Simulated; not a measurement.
## Simulated STM of 1T-SbSCl, 3 layers, AB

Wanted: filled- and empty-state images of 1T-SbSCl, 3 layers, AB.

Calculated with an electronic-structure code; plane-wave DFT, PBE-D4, built-in PAW, in the first sound run; inputs show where later runs differ.

### Step 1. Starting point

The cell holds 9 atoms: 3 Cl, 3 Sb and 3 S. Its edges and angles: a = 3.980 Å, b = 3.980 Å, c = 59.433 Å, α = 90.0°, β = 90.0°, γ = 120.0°. Vacuum lies along c.

### Step 2. Relaxation

The starting cell is a guess, so the in-plane lattice and the atoms are relaxed first, with the slab cut off from its images along the normal.

Input file input.yaml:

```yaml
crystal:
  lattice:
    - [3.97975, 0.0, 0.0]
    - [-1.989875, 3.4465646007, 0.0]
    - [0.0, 0.0, 59.4328721216]
  atoms:
    - { symbol: Cl, position: [0.6666666667, 0.3333333333, 0.380260943] }
    - { symbol: Sb, position: [0.0, 0.0, 0.4036416839] }
    - { symbol: S, position: [0.3333333333, 0.6666666667, 0.4258747133] }
    - { symbol: Cl, position: [0.0, 0.0, 0.4771931149] }
    - { symbol: Sb, position: [0.3333333333, 0.6666666667, 0.5005738557] }
    - { symbol: S, position: [0.6666666667, 0.3333333333, 0.5228068851] }
    - { symbol: Cl, position: [0.6666666667, 0.3333333333, 0.5741252867] }
    - { symbol: Sb, position: [0.0, 0.0, 0.5975060276] }
    - { symbol: S, position: [0.3333333333, 0.6666666667, 0.619739057] }
  periodic: [true, true, false]
kpoints:
  mp_grid: { grid: [8, 8, 1] }
hamiltonian:
  xc: pbe
  dispersion: d4
scf:
  occupations: { method: fermi_dirac, width: 0.05 }
  convergence: { dr2_threshold: 1.0e-09 }
relax:
  f_tol: 0.015
  max_steps: 90
  cell: {}
output:
  write_potential: true
  write_density: true
  volumetric_format: npy
```

Started as:

```bash
$ dft run input.yaml --threads 2 --pin off --max-ram 3072MiB --backend cpu --events-out ev --progress --plain --runs-dir out
```

Numbers of over 12 decimals in the logs are rounded to 6 here.

What it wrote:

```text
Warning: relax.cell: scf.convergence.dr2_threshold = 1e-9 eV is looser than the 1.53261378784e-10 eV advised for a relaxation that steers and ends on the stress (1e-10 eV for each atom of the cell: 9, times the square of relax.cell.stress_2d_tol = 0.05 N/m over 24.2 Å (the atoms' height at the walk's start and 5 Å past either face), 2.063e-2 GPa, over a crystal's default 0.05). What an SCF threshold leaves in a stress goes as its square root, and in the free energy as the threshold itself, and one threshold admits the most on a small cell: [figures from the program's tests cut] Set scf.convergence.dr2_threshold to 1.53261378784e-10 eV or tighter. [rest of the remark cut]
Engine: dft, x86_64-unknown-linux-gnu
Pseudopotentials: kind: paw
Pseudopotential: Cl, paw, valence charge 7, recommended cutoff 420 eV (normal), Cl.paw
Pseudopotential: Sb, paw, valence charge 15, recommended cutoff 420 eV (normal), Sb.paw
Pseudopotential: S, paw, valence charge 6, recommended cutoff 420 eV (normal), S.paw
Functional definition: PBE
  parameter kappa = 0.804
  parameter beta = 0.066725
  exchange = pbe_x(kappa = kappa, mu = beta*pi^2/3)
  correlation = pbe_c(beta = beta)
Crystal: 9 atoms, lattice volume = 815.209 Å³
Basis set: ecut = 420 eV, 16099 PW (Γ), exchange–correlation on 54×54×800 points (8 copies of the dense FFT grid, shifted against one another)
Bands: 51, of which v1, the nominal top of the filled ones, is band 42 counted from 1 (41 counted from 0)
Symmetry: 6 space group operations
Space group: P3m1 (ITA 156), of the structure as read, at distance tolerance 9.3e-5 Å
k-points: 10 of 64 (time reversal used)
Non-local potential: Cl, projectors of the file, l = 0: 2, l = 1: 2, l = 2: 2
Non-local potential: Sb, projectors of the file, l = 0: 2, l = 1: 2, l = 2: 2, l = 3: 2
Non-local potential: S, projectors of the file, l = 0: 2, l = 1: 2, l = 2: 2
PAW form: soft (Blöchl's): semilocal exchange-correlation on the pseudo side does not see the compensation charge
PAW one-centre angular grid: Cl, 110 points (default); XC on 64 Gauss nodes
PAW one-centre angular grid: Sb, 590 points (default); XC on 64 Gauss nodes
PAW one-centre angular grid: S, 110 points (default); XC on 64 Gauss nodes
Initial density: superposition of atomic densities (neutral atoms: chi_scale 0, normalization atom), corrected by the library's trained network
Initial wavefunctions: pseudopotential atomic-orbital guess
Functional: x = pbe(κ = 0.804, μ = 0.219515), c = pbe(β = 0.066725)
SCF iter   1: F=—  HF=-25404.051631 eV  |F-HF|=—  |Δ(HF+E_count)|=         —  Δρ=1.21e-3  dr2=3.91e-2  ethr=1.77e-3  ⟨swp⟩=19.6  Hψ=3430  notcnv=0  defer=1
preconditioner: auto → Resta (q_TF=auto, 1.868 Å⁻¹)  ε∞=2.0  [insulator: Δε(μ)=0.818 eV  Ē_g=9.411 eV  σ=0.050 eV  W_gap=1.00  n_scr=76 (ndim 8)  ℏωp=9.6 eV  f_vac=0.705  D(μ)=0.00/eV (n_scr^D=0)  ε∞_Penn≈2.0  vacuum switching on, ρ_ref=6.4e-3 e/Å³]
SCF iter   2: F=—  HF=-25404.045105 eV  |F-HF|=—  |Δ(HF+E_count)|=   6.53e-3  Δρ=7.92e-4  dr2=2.10e-2  ethr=4.65e-5  ⟨swp⟩=3.6  Hψ=1279  notcnv=0  defer=31
preconditioner: auto → LDOS  [insulator: Δε(μ)=0.297 eV  Ē_g=9.413 eV  σ=0.050 eV  W_gap=0.83  n_scr=76 (ndim 8)  ℏωp=9.6 eV  f_vac=0.705  D(μ)=0.18/eV (n_scr^D=2)  ε∞_Penn≈2.0  β→1.0]
SCF iter   3: F=—  HF=-25404.047638 eV  |F-HF|=—  |Δ(HF+E_count)|=   2.53e-3  Δρ=7.95e-4  dr2=4.07e-2  ethr=2.50e-5  ⟨swp⟩=3.0  Hψ=991  notcnv=0  defer=31
SCF iter   4: F=—  HF=-25404.043837 eV  |F-HF|=—  |Δ(HF+E_count)|=   3.80e-3  Δρ=1.92e-4  dr2=1.96e-3  ethr=2.50e-5  ⟨swp⟩=3.0  Hψ=888  notcnv=0  defer=31
SCF iter   5: F=—  HF=-25404.043774 eV  |F-HF|=—  |Δ(HF+E_count)|=   6.30e-5  Δρ=8.03e-5  dr2=3.81e-4  ethr=2.33e-6  ⟨swp⟩=2.4  Hψ=783  notcnv=0  defer=26
SCF iter   6: F=—  HF=-25404.043805 eV  |F-HF|=—  |Δ(HF+E_count)|=   3.10e-5  Δρ=6.25e-5  dr2=2.45e-4  ethr=4.53e-7  ⟨swp⟩=2.7  Hψ=709  notcnv=0  defer=26
SCF iter   7: F=—  HF=-25404.043794 eV  |F-HF|=—  |Δ(HF+E_count)|=   1.12e-5  Δρ=1.64e-5  dr2=1.81e-5  ethr=2.92e-7  ⟨swp⟩=2.1  Hψ=598  notcnv=0  defer=26
SCF iter   8: F=—  HF=-25404.043787 eV  |F-HF|=—  |Δ(HF+E_count)|=   7.00e-6  Δρ=1.07e-5  dr2=7.64e-6  ethr=2.16e-8  ⟨swp⟩=3.1  Hψ=901  notcnv=0  defer=26
SCF iter   9: F=—  HF=-25404.043736 eV  |F-HF|=—  |Δ(HF+E_count)|=   5.08e-5  Δρ=4.39e-6  dr2=7.92e-7  ethr=9.10e-9  ⟨swp⟩=2.5  Hψ=704  notcnv=0  defer=26
SCF iter  10: F=—  HF=-25404.043736 eV  |F-HF|=—  |Δ(HF+E_count)|=   5.42e-8  Δρ=1.84e-6  dr2=8.04e-8  ethr=9.43e-10  ⟨swp⟩=2.8  Hψ=818  notcnv=0  defer=26
SCF iter  11: F=—  HF=-25404.043736 eV  |F-HF|=—  |Δ(HF+E_count)|=   5.76e-9  Δρ=8.16e-7  dr2=6.98e-9  ethr=9.57e-11  ⟨swp⟩=3.1  Hψ=871  notcnv=0  defer=26
SCF iter  12: F=-25404.043736 eV  HF=-25404.043736 eV  |F-HF|=2.32e-9  |Δ(HF+E_count)|=   9.08e-9  Δρ=1.98e-7  dr2=4.66e-10  ethr=1.19e-12  ⟨swp⟩=10.4  Hψ=4463  notcnv=0
SCF 1 converged in 12 iterations: F = -25404.043736 eV  dr2 = 4.66e-10
  greatest PAW one-centre occupation: 0.997 electrons in one spin orbital (limit 2), on the Sb atom at site 4 (counted from 0), in its partial waves of l = 2
relax step   1: F+E_penalty+E_count = -25404.04373616 eV  Δ(F+E_penalty+E_count) = +0.000e0 eV  max|allowed force component| = 1.645e0 eV/Å  Δτ_max = 0.0000 Å  P = +6.590 N/m  Ω = 815.209 Å³  fix = [c, alpha, beta]  reactions: c +0.000 N/m  (12 SCF iters, accepted)
Crystal: 9 atoms, lattice volume = 823.733 Å³
Basis set: ecut = 420 eV, 16219 PW (Γ), exchange–correlation on 54×54×800 points (8 copies of the dense FFT grid, shifted against one another)
Initial density: handed on by an earlier stage of this run
Initial wavefunctions: those handed on with the density
iter 1 solved again at ethr=1.20e-3 eV; its pass at ethr=3.10e-3 eV (dr2=1.01e0 eV) is discarded
SCF iter   1: F=—  HF=-25404.830765 eV  |F-HF|=—  |Δ(HF+E_count)|=         —  Δρ=3.73e-3  dr2=1.10e0  ethr=1.20e-3  ⟨swp⟩=1.9  Hψ=3011  notcnv=0
preconditioner: auto → Resta (q_TF=auto, 1.865 Å⁻¹)  ε∞=2.1  [insulator: Δε(μ)=0.462 eV  Ē_g=9.018 eV  σ=0.050 eV  W_gap=0.96  n_scr=88 (ndim 8)  ℏωp=9.5 eV  f_vac=0.700  D(μ)=0.04/eV (n_scr^D=0)  ε∞_Penn≈2.1  vacuum switching on, ρ_ref=5.9e-3 e/Å³]
SCF iter   2: F=—  HF=-25405.067251 eV  |F-HF|=—  |Δ(HF+E_count)|=   2.36e-1  Δρ=7.04e-3  dr2=1.22e1  ethr=1.20e-3  ⟨swp⟩=5.0  Hψ=1293  notcnv=0  defer=3  recentre
preconditioner: auto → LDOS  [metal: Δε(μ)=0.083 eV  Ē_g=8.843 eV  σ=0.050 eV  W_gap=0.36  n_scr=88 (ndim 8)  ℏωp=9.5 eV  f_vac=0.700  D(μ)=4.26/eV (n_scr^D=18)  β→1.0]
[...]
relax step   4: F+E_penalty+E_count = -25404.95039726 eV  Δ(F+E_penalty+E_count) = -9.203e-2 eV  max|allowed force component| = 1.189e-1 eV/Å  Δτ_max = 0.1930 Å  P = -0.618 N/m  Ω = 793.812 Å³  energy of the carried Pulay correction = +7.378e-4 eV  fix = [c, alpha, beta]  reactions: c -0.000 N/m  (13 SCF iters, accepted)
[...]
relax step   5: F+E_penalty+E_count = -25405.00464208 eV  Δ(F+E_penalty+E_count) = -5.424e-2 eV  max|allowed force component| = 3.781e-2 eV/Å  Δτ_max = 0.2000 Å  P = -0.230 N/m  Ω = 785.316 Å³  energy of the carried Pulay correction = +1.036e-3 eV  fix = [c, alpha, beta]  reactions: c -0.000 N/m  (14 SCF iters, accepted)
[...]
relax step   6: F+E_penalty+E_count = -25405.02244644 eV  Δ(F+E_penalty+E_count) = -1.780e-2 eV  max|allowed force component| = 2.682e-2 eV/Å  Δτ_max = 0.1625 Å  P = -0.064 N/m  Ω = 779.750 Å³  energy of the carried Pulay correction = +1.233e-3 eV  fix = [c, alpha, beta]  reactions: c -0.000 N/m  (13 SCF iters, accepted)
[...]
relax step   7: F+E_penalty+E_count = -25405.02490767 eV  Δ(F+E_penalty+E_count) = -2.461e-3 eV  max|allowed force component| = 1.196e-2 eV/Å  Δτ_max = 0.0657 Å  P = +0.010 N/m  Ω = 779.073 Å³  energy of the carried Pulay correction = +1.258e-3 eV  fix = [c, alpha, beta]  reactions: c +0.000 N/m  (12 SCF iters, accepted)
[...]
relax step   8: F+E_penalty+E_count = -25405.02526927 eV  Δ(F+E_penalty+E_count) = -3.616e-4 eV  max|allowed force component| = 1.029e-2 eV/Å  Δτ_max = 0.0361 Å  P = -0.002 N/m  Ω = 777.773 Å³  energy of the carried Pulay correction = +1.304e-3 eV  fix = [c, alpha, beta]  reactions: c -0.000 N/m  (11 SCF iters, accepted)
Initial wavefunctions: pseudopotential atomic-orbital guess (no wavefunctions were taken with the density)
iter 1 solved again at ethr=2.31e-6 eV; its pass at ethr=3.10e-3 eV (dr2=1.94e-3 eV) is discarded
SCF iter   1: F=—  HF=-25405.024172 eV  |F-HF|=—  |Δ(HF+E_count)|=         —  Δρ=1.81e-5  dr2=3.29e-7  ethr=2.31e-6  ⟨swp⟩=4.7  Hψ=5203  notcnv=0
eigensolver tolerance schedule: the retry pair's looser diagonalisation over-reported the residual by 5912.89 of it (diagonalisation noise at an unbounded share of the residual, at the tolerance the schedule requests for it); recorded, not acted on — ethr = c·dr2/N_el stays at c = 1.0e-1
preconditioner: auto → Resta (q_TF=auto, 1.883 Å⁻¹)  ε∞=2.2  [insulator: Δε(μ)=0.618 eV  Ē_g=8.825 eV  σ=0.050 eV  W_gap=0.99  n_scr=64 (ndim 8)  ℏωp=9.8 eV  f_vac=0.679  D(μ)=0.01/eV (n_scr^D=0)  ε∞_Penn≈2.2  vacuum switching on, ρ_ref=5.6e-3 e/Å³]
SCF iter   2: F=—  HF=-25405.024058 eV  |F-HF|=—  |Δ(HF+E_count)|=   1.14e-4  Δρ=9.70e-6  dr2=2.22e-7  ethr=3.91e-10  ⟨swp⟩=4.6  Hψ=1720  notcnv=0
SCF iter   3: F=—  HF=-25405.024058 eV  |F-HF|=—  |Δ(HF+E_count)|=   3.36e-7  Δρ=4.88e-6  dr2=7.63e-7  ethr=2.64e-10  ⟨swp⟩=2.3  Hψ=934  notcnv=0  recentre
SCF iter   4: F=—  HF=-25405.024058 eV  |F-HF|=—  |Δ(HF+E_count)|=   1.42e-8  Δρ=8.96e-7  dr2=5.78e-9  ethr=2.64e-10  ⟨swp⟩=3.2  Hψ=902  notcnv=0
SCF iter   5: F=—  HF=-25405.024058 eV  |F-HF|=—  |Δ(HF+E_count)|=  1.06e-10  Δρ=4.46e-7  dr2=1.16e-9  ethr=6.88e-12  ⟨swp⟩=3.5  Hψ=1192  notcnv=0
SCF iter   6: F=—  HF=-25405.024058 eV  |F-HF|=—  |Δ(HF+E_count)|=  7.02e-10  Δρ=2.85e-7  dr2=4.75e-9  ethr=1.19e-12  ⟨swp⟩=14.8  Hψ=4110  notcnv=0  recentre
SCF iter   7: F=-25405.024058 eV  HF=-25405.024058 eV  |F-HF|=2.69e-10  |Δ(HF+E_count)|=  5.09e-11  Δρ=7.23e-8  dr2=1.47e-10  ethr=1.19e-12  ⟨swp⟩=7.4  Hψ=3104  notcnv=0
SCF 9 converged in 7 iterations: F = -25405.024058 eV  dr2 = 1.47e-10
relax step   9: F+E_penalty+E_count = -25405.02405841 eV  Δ(F+E_penalty+E_count) = +1.211e-3 eV  max|allowed force component| = 1.017e-2 eV/Å  Δτ_max = 0.0000 Å  P = -0.004 N/m  Ω = 777.773 Å³  fix = [c, alpha, beta]  reactions: c -0.000 N/m  stress off target by 3.60e-3 N/m on what of the cell is left free  SCF on the basis re-selected at this cell (its energy is not comparable with the rows above)  (7 SCF iters)
basis re-selected at this cell: Δ(F+E_penalty+E_count) = +1.211e-3 eV, ΔP = -0.002 N/m vs the last step (what re-selecting the basis moved, of the pressure what is left beyond the Pulay correction that the steps carried, after the strain that the cell walked since its last selection, with what the two solves' SCF thresholds leave and, on support functions, any second-order correction that the steps lacked; it is no m [...]
SCF converged after 7 iterations
Free energy (F): -25405.024058 eV
Harris-Foulkes:  -25405.024058 eV  (|F-HF|=2.69e-10)
Internal energy: -25405.023904 eV  (E = F + TS)
E sigma→0 (E₀):  -25405.023981 eV
Entropy (-TS):   -0.000154 eV (-0.017 meV/atom)
Fermi energy:    -5.593559 eV
--- Per-component energies (eV) ---
  E_band       = -1705.048913
  E_kinetic    = 1416.342630
  E_local      = -430058.828807  (includes V_loc(G=0)·N_el)
  E_nonlocal   = 1253.033737
  E_hartree    = 214035.344855
  E_xc         = -1025.976582
  E_vxc        = -913.524988  (∫ρ·V_xc dr)
  E_paw        = -17495.741384  (= ΣΔE_a)
  E_vpaw       = -1472.763599  (= ΣTr[D̂ρ^β])
  E_aug_tail   = 0.000273  (compensation charges beyond the density's cutoff)
  E_ewald      = 206473.297913
  E_disp       = -2.496539  (pairwise vdW)
  E_smearing   = -0.000154  (= −TS)
  E_closure    = -0.000000  (closes the sum)
  Σ components = -25405.024058   (vs F -25405.024058, Δ=0.00e0)
--- Forces (eV/Å), atoms counted from 1 ---
  atom   1  Cl     0.00000000     0.00000000     0.00228742
  atom   2  Sb    -0.00000000     0.00000000     0.00412108
  atom   3  S      0.00000000    -0.00000000    -0.00731961
  atom   4  Cl     0.00000000     0.00000000     0.00238858
  atom   5  Sb     0.00000000     0.00000000     0.00711292
  atom   6  S      0.00000000    -0.00000000    -0.01017049
  atom   7  Cl     0.00000000     0.00000000     0.00414690
  atom   8  Sb    -0.00000000     0.00000000     0.00558971
  atom   9  S      0.00000000    -0.00000000    -0.00815182
  max |Σ_I F_I| component: 4.68e-6 eV/Å
--- 2D stress c σ (N/m, compression-positive) ---
       -0.003598      -0.000000      -0.000000
       -0.000000      -0.003598      -0.000000
       -0.000000      -0.000000      -0.000000
  P = ½ c Tr σ = -0.0036 N/m
--- Band table (eV; the first three rows and the last of 10) ---
  k-point 0: bands = [... 38 lower, -7.4901, -7.3198, -6.8160, -6.1944, -5.3438, -4.8783, -4.4787, -4.0427, ... 5 higher]
  k-point 1: bands = [... 38 lower, -7.5139, -6.9455, -6.4550, -5.9796, -4.8300, -4.4032, -4.0292, -3.9530, ... 5 higher]
  k-point 2: bands = [... 38 lower, -7.6111, -7.0428, -6.6137, -6.1496, -4.5793, -4.1380, -3.6338, -3.3684, ... 5 higher]
  k-point 9: bands = [... 38 lower, -7.7883, -7.1744, -6.7340, -6.2499, -3.5751, -3.1802, -3.1400, -2.8368, ... 5 higher]
  the weakly bound empty levels are not read free of the cell's end (no_gap_told)
--- Relaxed structure (8 steps of the walk, 8 accepted, 1 SCFs on fresh bases) ---
  F+E_penalty+E_count = -25405.02405841 eV   max|allowed force component| = 1.017e-2 eV/Å   (the final SCF, on the basis selected at the relaxed cell)
  cell:  # Å, volume = 777.7735 Å³
    - [3.887299, 0, 0]
    - [-1.943649, 3.366499, 0]
    - [0, 0, 59.4328721216]
  atoms:
    - { symbol: Cl, position: [0.666667, 0.333333, 0.366235] }
    - { symbol: Sb, position: [-1.9183666696989605e-17, 0, 0.395866] }
    - { symbol: S, position: [0.333333, 0.666667, 0.419939] }
    - { symbol: Cl, position: [-2.03631277585374e-17, 0, 0.468939] }
    - { symbol: Sb, position: [0.333333, 0.666667, 0.498479] }
    - { symbol: S, position: [0.666667, 0.333333, 0.522561] }
    - { symbol: Cl, position: [0.666667, 0.333333, 0.582105] }
    - { symbol: Sb, position: [3.511308418159092e-17, 0, 0.611738] }
    - { symbol: S, position: [0.333333, 0.666667, 0.635860] }
```

It took 4.4 min on 2 threads of AMD EPYC 7R43, shared host; peak memory 1.1 GiB.

The steps of the relaxation:

| step | energy less that of the first step (eV) | largest force component (eV/Å) | volume (Å³) |
| --- | --- | --- | --- |
| 1 | 0.0000 | 1.6449 | 815.21 |
| 2 | -0.6497 | 0.3669 | 823.73 |
| 3 | -0.8146 | 0.2545 | 809.58 |
| 4 | -0.9067 | 0.1189 | 793.81 |
| 5 | -0.9609 | 0.0378 | 785.32 |
| 6 | -0.9787 | 0.0268 | 779.75 |
| 7 | -0.9812 | 0.0120 | 779.07 |
| 8 | -0.9815 | 0.0103 | 777.77 |
| 9* | -0.9803 | 0.0102 | 777.77 |

Relaxation steps marked * repeat the geometry before them on a plane-wave basis chosen anew for their cell, so energy and pressure can jump there.

The run keeps the 6 symmetry operations that it works with, so distortions that break them were not tested.

| cell as run | before | after | change |
| --- | --- | --- | --- |
| a (Å) | 3.980 | 3.887 | -2.3 % |
| b (Å) | 3.980 | 3.887 | -2.3 % |

The atoms that moved most (Å, along periodic axes as changes of fractional coordinates times the final cell, across vacuum about the mean position):

| atom | dx | dy | dz | length |
| --- | --- | --- | --- | --- |
| S9 | 0.000 | 0.000 | 0.958 | 0.958 |
| Sb8 | 0.000 | 0.000 | 0.846 | 0.846 |
| Cl1 | 0.000 | 0.000 | -0.834 | 0.834 |
| Cl4 | 0.000 | 0.000 | -0.491 | 0.491 |
| Cl7 | 0.000 | 0.000 | 0.474 | 0.474 |
| Sb2 | 0.000 | 0.000 | -0.462 | 0.462 |
| S3 | 0.000 | 0.000 | -0.353 | 0.353 |
| Sb5 | 0.000 | 0.000 | -0.125 | 0.125 |

This step gave:

```
energy at zero smearing : -25405.0240 eV
```

The lattice constant a goes from 3.980 to 3.887 Å.

(Continued in part 2 of 3.)

[Logs are printed without paths, hosts, clocks, repeated set-up lines and the standing remarks that a program may print on its own settings, such as how far it seeks lower states.]

[Hosts, paths, dates, database ids (printed as entryN), source tags and the programs' standing remarks are cut or masked in the printed files.]
